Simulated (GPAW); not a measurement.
Records of electronic-structure calculations.

```
! title: CaBr2 (1T monolayer): one start, several treatments of the self-energy
! method: DFT, LDA, plane waves, PAW (and 3 further levels or steps)
! program: GPAW 26.7.0
! settings of one run: cutoff 450 eV, GPAW PAW setups 1.2.1 data release, 6×6×1 k-mesh, nbands 353
! cost: 4 runs, 12 min in all on 4 MPI ranks of Arm Neoverse V1, shared host (the runs of this entry)
! notes: The structure was relaxed with LDA. Limits: no spin-orbit coupling. Bands and cutoff are finite, so the gap is not at the basis limit. The miss can reach some tenths of an eV and take either sign; the mesh is an error of its own. The program warns of a poor linear fit in the extrapolation of some level, so the extrapolated values are rough.
! one-shot HSE06: 6.452 eV
! G0W0, extrapolated in the cutoff: 8.579 eV
! one-shot PBE0: 7.250 eV
! known limits: not at the basis limit; no spin-orbit coupling
CELL_PARAMETERS angstrom
4.12002 0.00000 0.00000
-2.06001 3.56804 0.00000
0.00000 0.00000 14.40000
ATOMIC_POSITIONS crystal
Ca 0.00000 0.00000 0.50000
Br 0.33333 0.66667 0.60757
Br 0.66667 0.33333 0.39243
```

[Paths, hosts, dates, memory and timing lines, banners, echoed tables and standing remarks are left out of the program output.]

[Logs are printed without paths, hosts, clocks, repeated set-up lines and the standing remarks that a program may print on its own settings, such as how far it seeks lower states.]

[Runs of the session that timed out or met a known fault of the program may be left out.]

[Hosts, paths, dates, database ids (printed as entryN), source tags and the programs' standing remarks are cut or masked in the printed files.]
